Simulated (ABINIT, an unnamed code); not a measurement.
# Lattice dynamics of Tl3Si (Pm-3m) in two programs, part 2 of 5

Aim: the phonon dispersion of Tl3Si (Pm-3m), checked by a second program.

ABINIT 10.8.3; DFT LDA, scalar-relativistic, plane waves, HGH norm-conserving pseudopotentials.

So far. Step 2 (Relaxation): The volume changes by -8.4 % from the cell with which this run began. The relaxed cell has a = 4.474 Å (conventional setting).

The structure was built from a prototype and need not be the compound's stable phase.

### 4. Zone-centre response

At q = 0 one unit cell holds all displacements. The response is solved for single atoms along the cell's directions, and symmetry skips those that follow from others. The crystal is treated as a metal, which screens a static field, so no field response is asked.

dfpt_gamma.abi

```

# common to the responses
getwfk_filepath "gso_WFK"
kptopt 2
nqpt 1
qpt 0.0 0.0 0.0
asr 0
chneut 0

# displacements
rfphon 1
rfatpol 1 4
rfdir 1 1 1
tolvrs 1.0d-10
prtwf 0

# basis, mesh and filling
ecut 20.0
ixc 7
ngkpt 6 6 6
nshiftk 1
shiftk 0.0 0.0 0.0
istwfk *1
occopt 3
tsmear 0.01
nband 12
nstep 100
diemac 1000000.0
prtebands 0
prtgsr 0
useylm 1

# cell and atoms
acell 3*1.0 Angstrom
rprim 
    4.474340212 0.0 0.0
    0.0 4.474340212 0.0
    0.0 0.0 4.474340212
ntypat 2
znucl 14 81
natom 4
typat 1 2 2 2
xred 
    0.0 0.0 0.0
    0.0 0.5 0.5
    0.5 0.0 0.5
    0.5 0.5 0.0
pp_dirpath "./pseudo"
pseudos "Si.hgh, Tl.hgh"
```

Launch:

```
> OMP_NUM_THREADS=1 mpirun -n 4 abinit dfpt_gamma.abi > dfpt_gamma.log
```

Numbers of over 12 decimals in the logs are rounded to 6 here.

dfpt_gamma.abo, the main output file:

```text
[banners, grids, parts of the stress and lines that vanish by symmetry left out]
- input  file    -> dfpt_gamma.abi
- output file    -> dfpt_gamma.abo
- root for input  files -> dfpt_gammai
- root for output files -> dfpt_gammao

 Symmetries : space group Pm -3 m (#221); Bravais cP (primitive cubic)
================================================================================
 Values of the parameters that define the memory need of the present run (RF).
     intxc =       0      iscf =       7    lmnmax =      14     lnmax =       6
     mgfft =      36  mpssoang =       3    mqgrid =    3001     natom =       4
  nloc_mem =       1    nspden =       1   nspinor =       1    nsppol =       1
      nsym =      48    n1xccc =       0    ntypat =       2    occopt =       3
   xclevel =       1
-    mband =          12        mffmem =           1         mkmem =          28
-   mkqmem =          28        mk1mem =          28           mpw =        2601
      nfft =       46656          nkpt =         112
- my_mband =          12
================================================================================
================================================================================

--------------------------------------------------------------------------------
------------- Echo of variables that govern the present computation ------------
--------------------------------------------------------------------------------
-
- outvars: echo of selected default values
-   iomode0 =  0 , fftalg0 =312 , wfoptalg0 =  0
-
- outvars: echo of global parameters not present in the input file
-  max_nthreads =    1
-
 -outvars: echo values of preprocessed input variables
 [... echo left out ...]
================================================================================

 chkinp: Checking input parameters for consistency.

[...]
== DATASET  1 ==================================================================
-   mpi_nproc: 4, omp_nthreads: 1 (-1 if OMP is not activated)

--- !DatasetInfo
iteration_state: {dtset: 1, }
dimensions: {natom: 4, nkpt: 112, mband: 12, nsppol: 1, nspinor: 1, nspden: 1, mpw: 2601, }
cutoff_energies: {ecut:  20.0, pawecutdg:  -1.0, }
electrons: {nelect:   1.30000000E+01, charge:   0.00000000E+00, occopt:   3.00000000E+00, tsmear:   1.00000000E-02, }
meta: {optdriver: 1, rfphon: 1, }
...

 mkfilename: getwfk from: gso_WFK

 Exchange-correlation functional for the present dataset will be:
  LDA: Perdew-Wang 92 LSD fit to Ceperley-Alder data - ixc=7
 Citation for XC functional:
  J.P.Perdew and Y.Wang, PRB 45, 13244 (1992)

 Real(R)+Recip(G) space primitive vectors, cartesian coordinates (Bohr,Bohr^-1):
 R(1)=  8.4552776  0.0000000  0.0000000  G(1)=  0.1182693  0.0000000  0.0000000
 R(2)=  0.0000000  8.4552776  0.0000000  G(2)=  0.0000000  0.1182693  0.0000000
 R(3)=  0.0000000  0.0000000  8.4552776  G(3)=  0.0000000  0.0000000  0.1182693
 Unit cell volume ucvol=  6.0448233E+02 bohr^3
 Angles (23,13,12)=  9.00000000E+01  9.00000000E+01  9.00000000E+01 degrees
 setup1 : take into account q-point for computing boxcut.

 getcut: wavevector=  0.0000  0.0000  0.0000  ngfft=  36  36  36
         ecut(hartree)=     20.000   => boxcut(ratio)=   2.11492

--- Pseudopotential description ------------------------------------------------
- pspini: atom type   1  psp file is ./pseudo/Si.hgh

- pspini: atom type   2  psp file is ./pseudo/Tl.hgh

   3.72687509E+01                                ecore*ucvol(ha*bohr**3)
--------------------------------------------------------------------------------

 ==>  initialize data related to q vector <==

 The list of irreducible perturbations for this q vector is:
    1)    idir= 1    ipert=   1
    2)    idir= 1    ipert=   2
    3)    idir= 2    ipert=   2

[...]
The perturbation idir=   2  ipert=   1 is
 symmetric of a previously calculated perturbation.
 So, its SCF calculation is not needed.

 The perturbation idir=   3  ipert=   1 is
 symmetric of a previously calculated perturbation.
 So, its SCF calculation is not needed.

 The perturbation idir=   3  ipert=   2 is
 symmetric of a previously calculated perturbation.
 So, its SCF calculation is not needed.

 The perturbation idir=   1  ipert=   3 is
 symmetric of a previously calculated perturbation.
 So, its SCF calculation is not needed.

[...]
The perturbation idir=   2  ipert=   4 is
 symmetric of a previously calculated perturbation.
 So, its SCF calculation is not needed.

 The perturbation idir=   3  ipert=   4 is
 symmetric of a previously calculated perturbation.
 So, its SCF calculation is not needed.

--------------------------------------------------------------------------------
 Perturbation wavevector (in red.coord.)   0.000000  0.000000  0.000000
 Perturbation : displacement of atom   1   along direction   1
 Found     8 symmetries that leave the perturbation invariant.

[...]
dfpt_looppert : total number of electrons, from k and k+q
  fully or partially occupied states are    1.300000E+01 and    1.300000E+01.
 Initialisation of the first-order wave-functions :
  ireadwf=   0

--- !BeginCycle
iteration_state: {dtset: 1, }
solver: {iscf: 7, nstep: 100, nline: 4, wfoptalg: 0, }
tolerances: {tolvrs: 1.00E-10, }
...

     iter   2DEtotal(Ha)        deltaE(Ha) residm    vres2
-ETOT  1   51.043439192818     -5.295E+01 8.020E-01 1.101E+05
 ETOT  2  0.277449     -5.077E+01 2.181E-02 2.579E+02
 ETOT  3  7.97657895468546E-02 -1.977E-01 1.538E-03 3.990E+01
 ETOT  4  6.42199700403125E-02 -1.555E-02 3.158E-05 5.258E-02
 ETOT  5  6.41947036071429E-02 -2.527E-05 7.126E-07 2.194E-04
[...]
At SCF step    8       vres2   =  5.40E-11 < tolvrs=  1.00E-10 =>converged.
[...]
Mean square residual over all n,k,spin=   15.059E-15; max=  41.658E-13

 Thirteen components of 2nd-order total energy (hartree) are
 1,2,3: 0th-order hamiltonian combined with 1st-order wavefunctions
     kin0=   1.19470589E+02 eigvalue=  -3.51779573E+00  local=  -1.10878009E+02
 4,5,6: 1st-order hamiltonian combined with 1st and 0th-order wfs
 loc psp =   6.33523099E+01  Hartree=   2.63001774E+01     xc=  -1.11266609E+01
 note that "loc psp" includes a xc core correction that could be resolved
 7,8,9: eventually, occupation + non-local contributions
    edocc=   8.11935998E+00     enl0=   7.55630319E+01   enl1=  -2.71213695E+02
 1-9 gives the relaxation energy (to be shifted if some occ is /=2.0)
   erelax=  -1.03930692E+02
 10,11,12 Non-relaxation  contributions : frozen-wavefunctions and Ewald
 fr.local=  -4.59749070E+01 fr.nonlo=   1.32135199E+02  Ewald=   1.78345945E+01
 13,14 Frozen wf xc core corrections (1) and (2)
 frxc 1  =   0.00000000E+00  frxc 2 =   0.00000000E+00
 Resulting in :
 2DEtotal=    0.6419459382E-01 Ha. Also 2DEtotal=    0.174682388742E+01 eV
    (2DErelax=   -1.0393069234E+02 Ha. 2DEnonrelax=    1.0399488694E+02 Ha)
    (  non-var. 2DEtotal :    6.4194630424E-02 Ha)

[...]
Perturbation wavevector (in red.coord.)   0.000000  0.000000  0.000000
 Perturbation : displacement of atom   2   along direction   1
 Found     8 symmetries that leave the perturbation invariant.

[...]
dfpt_looppert : total number of electrons, from k and k+q
  fully or partially occupied states are    1.300000E+01 and    1.300000E+01.
 Initialisation of the first-order wave-functions :
  ireadwf=   0

--- !BeginCycle
iteration_state: {dtset: 1, }
solver: {iscf: 7, nstep: 100, nline: 4, wfoptalg: 0, }
tolerances: {tolvrs: 1.00E-10, }
...

     iter   2DEtotal(Ha)        deltaE(Ha) residm    vres2
-ETOT  1   13.618878339656     -2.584E+01 9.672E-02 2.892E+04
[...]
At SCF step    8       vres2   =  2.03E-11 < tolvrs=  1.00E-10 =>converged.
[...]
Mean square residual over all n,k,spin=   20.872E-16; max=  51.379E-14

 Thirteen components of 2nd-order total energy (hartree) are
 1,2,3: 0th-order hamiltonian combined with 1st-order wavefunctions
     kin0=   4.24132468E+01 eigvalue=  -5.67216481E-01  local=  -2.00597512E+01
 4,5,6: 1st-order hamiltonian combined with 1st and 0th-order wfs
 loc psp =   3.73411958E-01  Hartree=   7.96688194E+00     xc=  -4.40701273E+00
 note that "loc psp" includes a xc core correction that could be resolved
 7,8,9: eventually, occupation + non-local contributions
    edocc=   4.71053502E+00     enl0=   7.25042084E+00   enl1=  -7.49876203E+01
 1-9 gives the relaxation energy (to be shifted if some occ is /=2.0)
   erelax=  -3.73071042E+01
 10,11,12 Non-relaxation  contributions : frozen-wavefunctions and Ewald
 fr.local=  -1.01358124E+01 fr.nonlo=   3.78094987E+01  Ewald=   1.17867818E+01
 13,14 Frozen wf xc core corrections (1) and (2)
 frxc 1  =   0.00000000E+00  frxc 2 =   0.00000000E+00
 Resulting in :
 2DEtotal=    0.2153363875E+01 Ha. Also 2DEtotal=    0.585960161430E+02 eV
    (2DErelax=   -3.7307104236E+01 Ha. 2DEnonrelax=    3.9460468111E+01 Ha)
    (  non-var. 2DEtotal :    2.1533639280E+00 Ha)

[...]
Perturbation wavevector (in red.coord.)   0.000000  0.000000  0.000000
 Perturbation : displacement of atom   2   along direction   2
 Found     4 symmetries that leave the perturbation invariant.

--------------------------------------------------------------------------------

--------------------------------------------------------------------------------

 dfpt_looppert : total number of electrons, from k and k+q
  fully or partially occupied states are    1.300000E+01 and    1.300000E+01.
 Initialisation of the first-order wave-functions :
  ireadwf=   0

--- !BeginCycle
iteration_state: {dtset: 1, }
solver: {iscf: 7, nstep: 100, nline: 4, wfoptalg: 0, }
tolerances: {tolvrs: 1.00E-10, }
...

     iter   2DEtotal(Ha)        deltaE(Ha) residm    vres2
-ETOT  1   13.689026626610     -2.456E+01 1.168E-01 3.096E+04
[...]
ETOT  7   1.019875     -6.943E-11 2.905E-11 3.715E-09
 ETOT  8   1.019875     -1.457E-12 8.083E-13 1.412E-11

 At SCF step    8       vres2   =  1.41E-11 < tolvrs=  1.00E-10 =>converged.
[...]
Mean square residual over all n,k,spin=   28.619E-16; max=  80.831E-14

 Thirteen components of 2nd-order total energy (hartree) are
 1,2,3: 0th-order hamiltonian combined with 1st-order wavefunctions
     kin0=   4.24078206E+01 eigvalue=  -5.36150450E-01  local=  -2.00215887E+01
 4,5,6: 1st-order hamiltonian combined with 1st and 0th-order wfs
 loc psp =   1.45863497E+00  Hartree=   7.99804166E+00     xc=  -4.38588912E+00
 note that "loc psp" includes a xc core correction that could be resolved
 7,8,9: eventually, occupation + non-local contributions
    edocc=   4.64927686E+00     enl0=   7.12212064E+00   enl1=  -7.59258979E+01
 1-9 gives the relaxation energy (to be shifted if some occ is /=2.0)
   erelax=  -3.72336315E+01
 10,11,12 Non-relaxation  contributions : frozen-wavefunctions and Ewald
 fr.local=  -1.57291434E+01 fr.nonlo=   3.75827973E+01  Ewald=   1.63998522E+01
 13,14 Frozen wf xc core corrections (1) and (2)
 frxc 1  =   0.00000000E+00  frxc 2 =   0.00000000E+00
 Resulting in :
 2DEtotal=    0.1019874672E+01 Ha. Also 2DEtotal=    0.277522036125E+02 eV
    (2DErelax=   -3.7233631460E+01 Ha. 2DEnonrelax=    3.8253506132E+01 Ha)
    (  non-var. 2DEtotal :    1.0198746474E+00 Ha)

[...]
---- first-order wavefunction calculations are completed ----

 ==> Compute Derivative Database <==

 [... matrices left out ...]
  Phonon wavevector (reduced coordinates) :  0.00000  0.00000  0.00000
 Phonon energies in Hartree :
  -1.126395E-04 -1.126395E-04 -1.126395E-04  1.988490E-06  1.988491E-06
   1.988493E-06  1.236817E-04  1.236817E-04  1.236817E-04  4.151517E-04
   4.151517E-04  4.151517E-04
 Phonon frequencies in cm-1    :
- -2.472150E+01 -2.472150E+01 -2.472150E+01  4.364230E-01  4.364232E-01
-  4.364238E-01  2.714501E+01  2.714501E+01  2.714501E+01  9.111527E+01
-  9.111527E+01  9.111527E+01

== END DATASET(S) ==============================================================
================================================================================

 -outvars: echo values of variables after computation
            acell      1.8897261259E+00  1.8897261259E+00  1.8897261259E+00 Bohr
           etotal      1.0198746716E+00
            fcart      0.0000000000E+00  0.0000000000E+00  0.0000000000E+00
           strten      0.0000000000E+00  0.0000000000E+00  0.0000000000E+00
================================================================================
```

Hardware: 4 MPI ranks of Intel Xeon 6975P-C (Granite Rapids), shared host.

Read from the output:

```
largest acoustic frequency at the zone centre before the sum rule : 0.44 cm⁻¹
highest optical zone-centre mode (no LO-TO term)                  : 91.12 cm⁻¹
lowest optical zone-centre mode                                   : -24.72 cm⁻¹
```

The acoustic modes at Γ come out as far as 0.4 cm⁻¹ from zero, where they should vanish, a small numerical error. The lowest optical mode is imaginary, 25i cm⁻¹, an instability at this level and on this k mesh.

(Part 2 of 5 ends here.)

[Host names and launcher messages were left out of these logs when they were recorded.]

[Logs are printed without paths, hosts, clocks, repeated set-up lines and the standing remarks that a program may print on its own settings, such as how far it seeks lower states.]

[Hosts, paths, dates, database ids (printed as entryN), source tags and the programs' standing remarks are cut or masked in the printed files.]
